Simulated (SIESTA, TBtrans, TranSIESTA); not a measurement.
# 1 layer of KF(001) between Na(100) leads: electron transport, first of a series, part 2 of 5

How does the conductance change along a series of junctions, the first being 1 layer of KF(001) between Na(100) leads? The current runs along the third cell vector; the first and last atoms are layers of the leads.

SIESTA 5.4.2, TranSIESTA 5.4.2 and TBtrans 5.4.2; PBE, numerical atomic orbitals (DZP), PseudoDojo norm-conserving files converted to PSML; Green functions with half-infinite leads (the session's first sound run).

So far. Step 2 (Bulk run of the lead): SIESTA lists orbital radii in bohr. The longest on the lead's atoms, 8.81 bohr, is 4.66 Å, so two such orbitals overlap up to 9.32 Å; the nearest atoms of layers two apart are 10.91 Å apart. The projectors of the pseudopotentials let the Hamiltonian reach a little farther than the overlap.

## 3. The junction at zero bias, 15 atoms, case layers 1

This step: PBE, numerical atomic orbitals (DZP), PseudoDojo norm-conserving files converted to PSML; open system by non-equilibrium Green functions (TranSIESTA 5.4.2).

Now the junction itself. A periodic cycle gives a start, then the density is found from Green functions with open boundaries, summed on a complex contour that starts below the deepest valence shell.

Input file DEV.fdf:

```
SystemLabel DEV
NumberOfAtoms 15
NumberOfSpecies 3
%block ChemicalSpeciesLabel
  1 11 Na
  2 9 F
  3 19 K
%endblock ChemicalSpeciesLabel
LatticeConstant 1.0 Ang
%block LatticeVectors
  4.200000 0.000000 0.000000
  0.000000 4.200000 0.000000
  0.000000 0.000000 30.200000
%endblock LatticeVectors
AtomicCoordinatesFormat Ang
%block AtomicCoordinatesAndAtomicSpecies
  0.000000 0.000000 1.050000 1
  2.100000 2.100000 3.150000 1
  0.000000 0.000000 5.250000 1
  2.100000 2.100000 7.350000 1
  0.000000 0.000000 9.450000 1
  2.100000 2.100000 11.550000 1
  2.100000 2.100000 14.050000 2
  0.000000 0.000000 14.050000 3
  2.100000 2.100000 16.550000 1
  0.000000 0.000000 18.650000 1
  2.100000 2.100000 20.750000 1
  0.000000 0.000000 22.850000 1
  2.100000 2.100000 24.950000 1
  0.000000 0.000000 27.050000 1
  2.100000 2.100000 29.150000 1
%endblock AtomicCoordinatesAndAtomicSpecies
XC.Functional GGA
XC.Authors PBE
PAO.BasisSize DZP
PAO.EnergyShift 0.01 Ry
PAO.SplitNorm 0.15
Mesh.Cutoff 300 Ry
ElectronicTemperature 300 K
Spin non-polarized
MaxSCFIterations 200
SCF.MustConverge true
SCF.DM.Tolerance 0.002
SCF.H.Tolerance 0.03 eV
TS.SCF.DM.Tolerance 0.0001
TS.SCF.H.Tolerance 2.205e-04 Ry
SCF.Mixer.Method Pulay
SCF.Mixer.Weight 0.05
SCF.Mixer.History 10
WriteMullikenPop 1
%block kgrid.MonkhorstPack
  6 0 0 0.0
  0 6 0 0.0
  0 0 2 0.0
%endblock kgrid.MonkhorstPack
%block TS.Elecs
  Left
  Right
%endblock TS.Elecs
%block TS.Elec.Left
  HS ELEC.TSHS
  DM-init bulk
  chemical-potential Left
  semi-inf-direction -A3
  electrode-position 1
  bulk true
  Eta 0.0001 eV
  Out-of-core true
  tbt.Out-of-core false
%endblock TS.Elec.Left
%block TS.Elec.Right
  HS ELEC.TSHS
  DM-init bulk
  chemical-potential Right
  semi-inf-direction +A3
  electrode-position end -1
  bulk true
  Eta 0.0001 eV
  Out-of-core true
  tbt.Out-of-core false
%endblock TS.Elec.Right
%block TS.ChemPots
  Left
  Right
%endblock TS.ChemPots
%block TS.ChemPot.Left
  mu V/2
  contour.eq
    begin
      C-Left
      T-Left
    end
%endblock TS.ChemPot.Left
%block TS.Contour.C-Left
  part circle
  from -80.0 eV + V/2 to -10 kT + V/2
  points 40
  method g-legendre
%endblock TS.Contour.C-Left
%block TS.Contour.T-Left
  part tail
  from prev to inf
  points 10
  method g-fermi
%endblock TS.Contour.T-Left
%block TS.ChemPot.Right
  mu -V/2
  contour.eq
    begin
      C-Right
      T-Right
    end
%endblock TS.ChemPot.Right
%block TS.Contour.C-Right
  part circle
  from -80.0 eV - V/2 to -10 kT - V/2
  points 40
  method g-legendre
%endblock TS.Contour.C-Right
%block TS.Contour.T-Right
  part tail
  from prev to inf
  points 10
  method g-fermi
%endblock TS.Contour.T-Right
TS.Elecs.Neglect.Principal true
TS.Contours.Eq.Pole 2.5 eV
%block TS.Contours.nEq
  neq
%endblock TS.Contours.nEq
%block TS.Contour.nEq.neq
  part line
  from -|V|/2 - 5 kT to |V|/2 + 5 kT
  delta 0.02 eV
  method mid-rule
%endblock TS.Contour.nEq.neq
Diag.ParallelOverK true
SaveElectrostaticPotential true
DM.UseSaveDM true
SolutionMethod transiesta
TS.Voltage 0 eV
TS.SCF.dQ.Converge false
TS.Contours.nEq.Eta 0.005 eV
```

Launch:

```console
$ OMP_NUM_THREADS=1 mpirun -n 4 siesta DEV.fdf > s0.scf0.out
```

Output:

```text
[set-up: chosen lines alone; mixer, timer, moment and ruler lines and repeats of a warning are left out throughout]
                           *  WELCOME TO SIESTA  *
reinit: Reading from file DEV.fdf
reinit: System Label: DEV
Semicore shell(s) with  8 electrons included in the valence for Na
Semicore shell(s) with  8 electrons included in the valence for K
# WARNING: This information might be incomplete!
siesta: System type = bulk
initatomlists: Number of atoms, orbitals, and projectors:     15   139   135
redata: Spin configuration                          = none
redata: Mesh Cutoff                                 =   300.0000 Ry
redata: Max. number of SCF Iter                     =      200
Total number of electrons:   133.000000
siesta: k-grid: Number of k-points = 46
Electrode: Left has very few k-points in the semi-infinite direction, at least 20 is recommended.
ts: Voltage                                         =    0.0000 Volts
ts: Electronic temperature                          =  300.000000 K
ts: Solution method                                 =    BTD
ts:           >> Electrodes <<
ts: >> Left
ts:   Semi-infinite direction for electrode         = negative wrt. E3
ts:   Chemical shift                                =    0.000000 eV
ts:   Electronic temperature                        =  300.000000 K
ts:   Bulk H, S in electrode region                 =    T
ts: >> Right
ts:   Semi-infinite direction for electrode         = positive wrt. E3
ts:   Chemical shift                                =    0.000000 eV
ts:   Electronic temperature                        =  300.000000 K
ts:   Bulk H, S in electrode region                 =    T
ts:            >> Residual contour <<
ts:    Number of poles                              =   16
ts:          >> Equilibrium contour <<
 Left principal cell is perfect!
 Right principal cell is perfect!
Attempting to read DM, EDM from TSDE file... Failed...
Attempting to read DM from file... Failed...
transiesta: Initialization run using siesta
InitMesh: MESH = 48 x 48 x 320 = 737280
InitMesh: Mesh cutoff (required, used) =   300.000   310.305 Ry
[...]
iscf     Eharris(eV)        E_KS(eV)     FreeEng(eV)     dDmax    Ef(eV) dHmax(eV)
   scf:    1   -17653.085631   -17650.734357   -17650.748716  0.791662 -3.156275  9.371694
   scf:    2   -17651.327924   -17651.041478   -17651.055926  0.026514 -3.168580  7.536780
   scf:    3   -17652.177377   -17651.715860   -17651.731197  0.079186 -3.222263  5.681994
   scf:    4   -17652.136004   -17651.978416   -17651.993819  0.039967 -3.210277  1.795636
   scf:    5   -17652.065977   -17652.041624   -17652.056817  0.024957 -3.199425  2.291325
   scf:    6   -17652.057461   -17652.059573   -17652.074800  0.020446 -3.230814  1.611210
   scf:    7   -17652.079050   -17652.088643   -17652.104058  0.050192 -3.305812  0.901311
   scf:    8   -17649.599769   -17651.099190   -17651.114768  0.085042 -3.339275  4.767244
   scf:    9   -17652.548367   -17651.984998   -17652.000499  0.077204 -3.301919  2.971582
   scf:   10   -17652.186961   -17652.119698   -17652.135290  0.033591 -3.304643  0.961430
   scf:   11   -17652.135040   -17652.130383   -17652.145925  0.006086 -3.299182  0.500107
   scf:   12   -17652.136484   -17652.134078   -17652.149625  0.005493 -3.298824  0.331264
   scf:   13   -17652.134157   -17652.134119   -17652.149662  0.001276 -3.298454  0.333323
   scf:   14   -17652.135146   -17652.134963   -17652.150513  0.003142 -3.298964  0.004343
   scf:   15   -17652.134963   -17652.134963   -17652.150514  0.000095 -3.299021  0.003164
SCF Convergence by DM+H criterion
max |DM_out - DM_in|         :     0.0000946858
max |H_out - H_in|      (eV) :     0.0031639243
SCF cycle converged after 15 iterations
[...]
*  WELCOME TO TRANSIESTA  *
[...]
transiesta: Initializing bulk DM in electrodes.
[...]
transiesta: Charge distribution, target =    133.00000
Total charge                  [Q]  :    132.97925
Device                        [D]  :     60.81525
Left                          [E1] :    35.78120
Left                 / device [C1] :     0.15953
Right                         [E2] :    35.78120
Right                / device [C2] :     0.22326
Other                         [O]  :      0.21880
Excess charge                [dQ]  : -2.07542E-02
ts-q:         D        E1        C1        E2        C2         dQ
ts-q:    60.796    35.781    -0.084    35.781     0.118 -0.388E+00
[...]
iscf     Eharris(eV)        E_KS(eV)     FreeEng(eV)     dDmax    Ef(eV) dHmax(eV)
ts-scf:    1   -20477.807603   -20482.005389   -20482.005389  0.048347 -3.299021  5.584115
ts-q:    61.459    35.781     0.470    35.781     0.285  0.994E+00
ts-scf:    2   -20477.067317   -20487.455569   -20487.455569  0.586270 -3.299021 20.766586
ts-q:    61.084    35.781     0.392    35.781     0.390  0.648E+00
ts-scf:    3   -20489.839032   -20490.052446   -20490.052446  0.411704 -3.299021  6.402523
ts-q:    60.909    35.781     0.356    35.781     0.246  0.293E+00
ts-scf:    4   -20484.458972   -20487.281448   -20487.281448  0.119803 -3.299021  6.523425
[... further lines left out ...]
ts-q:    60.829    35.781     0.197    35.781     0.239  0.457E-01
ts-scf:   17   -20485.675545   -20485.581514   -20485.581514  0.003847 -3.299021  0.826898
ts-q:    60.828    35.781     0.196    35.781     0.239  0.445E-01
ts-scf:   18   -20485.564626   -20485.573011   -20485.573011  0.000401 -3.299021  0.783905
ts-q:    60.828    35.781     0.193    35.781     0.239  0.420E-01
ts-scf:   19   -20485.536660   -20485.554752   -20485.554752  0.000852 -3.299021  0.698519
ts-q:    60.819    35.781     0.167    35.781     0.233 -0.561E-04
ts-scf:   20   -20484.869198   -20485.216916   -20485.216916  0.007288 -3.299021  0.048127
ts-q:    60.816    35.781     0.178    35.781     0.220 -0.445E-02
ts-scf:   21   -20485.152398   -20485.189103   -20485.189103  0.006571 -3.299021  0.523127
ts-q:    60.817    35.781     0.168    35.781     0.230 -0.347E-02
ts-scf:   22   -20485.200800   -20485.198008   -20485.198008  0.004903 -3.299021  0.056976
ts-q:    60.821    35.781     0.168    35.781     0.237  0.730E-02
ts-scf:   23   -20485.358121   -20485.278361   -20485.278361  0.003468 -3.299021  0.189487
ts-q:    60.818    35.781     0.167    35.781     0.232 -0.973E-03
ts-scf:   24   -20485.150272   -20485.214826   -20485.214826  0.002650 -3.299021  0.012929
ts-q:    60.818    35.781     0.168    35.781     0.231 -0.142E-02
ts-scf:   25   -20485.208150   -20485.211519   -20485.211519  0.000391 -3.299021  0.023705
ts-q:    60.818    35.781     0.166    35.781     0.233 -0.136E-02
ts-scf:   26   -20485.208077   -20485.209858   -20485.209858  0.000726 -3.299021  0.044195
ts-q:    60.818    35.781     0.168    35.781     0.232 -0.117E-02
ts-scf:   27   -20485.214213   -20485.212065   -20485.212065  0.000490 -3.299021  0.007497
ts-q:    60.818    35.781     0.167    35.781     0.232 -0.131E-02
ts-scf:   28   -20485.208811   -20485.210444   -20485.210444  0.000064 -3.299021  0.001919
SCF Convergence by DM+H criterion
max |DM_out - DM_in|         :     0.0000644125
max |H_out - H_in|      (eV) :     0.0019190724
     Q(TS) - Q(dev)          :    -0.0013082869
SCF cycle converged after 28 iterations
[...]
siesta: E_KS(eV) =           -17652.1733
[...]
Max    0.140279    constrained
[...]
Max    0.140279    constrained
[...]
transiesta: Charge distribution, target =    133.00000
Total charge                  [Q]  :    132.99869
Device                        [D]  :     60.81815
Left                          [E1] :    35.78120
Left                 / device [C1] :     0.16739
Right                         [E2] :    35.78120
Right                / device [C2] :     0.23194
Other                         [O]  :      0.21880
Excess charge                [dQ]  : -1.30829E-03
[...]
siesta: Final energy (eV):
siesta:  Band Struct. =   -4003.237963
siesta:       Kinetic =   10563.077069
siesta:       Hartree =    7822.460924
siesta:         Edftu =       0.000000
siesta:       Eso     =       0.000000
siesta:    Ext. field =       0.000000
siesta:         Exch. =   -2601.061219
siesta:         Corr. =    -151.362568
siesta:     Bulk bias =       0.000000
siesta:   Exch.-corr. =   -2752.423787
siesta:  Ion-electron =  -26731.725284
siesta:       Ion-ion =   -6553.562251
siesta:       Ekinion =       0.000000
siesta: D3 dispersion =       0.000000
siesta:         Total =  -17652.173329
ts:         E-dN  =       0.000000
ts:     Band Stru =   -1711.158959
ts:       Kinetic =    4506.670796
ts:      Ion-elec =  -23508.356125
ts:         Total =  -20485.210444
siesta:         Fermi =      -3.299021
siesta: Atomic forces (eV/Ang):
siesta:      1    0.000000   -0.000000   -0.057602
siesta:      2    0.000000    0.000000   -0.043297
siesta:      3   -0.000000   -0.000001    0.009147
siesta:      4    0.000000    0.000001    0.026192
siesta:      5    0.000000   -0.000000    0.025144
siesta:      6    0.000000    0.000000    0.082809
siesta:      7   -0.000000   -0.000000    0.000123
siesta:      8   -0.000000   -0.000001   -0.000177
siesta:      9    0.000000    0.000000   -0.140279
siesta:     10    0.000000   -0.000000    0.001383
siesta:     11    0.000000    0.000000    0.047492
siesta:     12   -0.000000   -0.000000   -0.065013
siesta:     13   -0.000000    0.000000   -0.001545
siesta:     14    0.000000    0.000000    0.025768
siesta:     15    0.000000    0.000000    0.054983
siesta: ----------------------------------------
siesta:    Tot    0.000000    0.000000   -0.034871
[...]
WARNING: BASIS_ENTHALPY and BASIS_HARRIS_ENTHALPY files are deprecated. They will be removed in future releases.
[...]
Mulliken Atomic Populations:
Atom #   charge [q] valence [e]  Species
     1     0.000001    8.999999  Na
     2     0.000143    8.999857  Na
     3    -0.003811    9.003811  Na
     4     0.029370    8.970630  Na
     5    -0.051997    9.051997  Na
     6    -0.035277    9.035277  Na
     7    -0.386993    7.386993  F
     8     0.510024    8.489976  K
     9    -0.032676    9.032676  Na
    10    -0.043401    9.043401  Na
    11     0.022500    8.977500  Na
    12    -0.007395    9.007395  Na
    13     0.001058    8.998942  Na
    14    -0.000237    9.000237  Na
    15    -0.000001    9.000001  Na
--------------------
 Total     0.001308
[...]
Job completed
Job completed
```

Wall time 41 s (4 MPI ranks of Arm Neoverse V2, shared host); peak memory 1 GiB.

This step gave:

```
orbitals                         : 139
excess charge of the open region : -0.00131 e
```

The open region is not held to a fixed charge; it ends 0.0013 electron under neutrality, which is small.

[end of part 2 of 5]

[Logs are printed without paths, hosts, clocks, repeated set-up lines and the standing remarks that a program may print on its own settings, such as how far it seeks lower states.]

[Hosts, paths, dates, database ids (printed as entryN), source tags and the programs' standing remarks are cut or masked in the printed files.]

[The hand estimate by Mott's formula is printed only where it lies within 25 % of the full integral.]
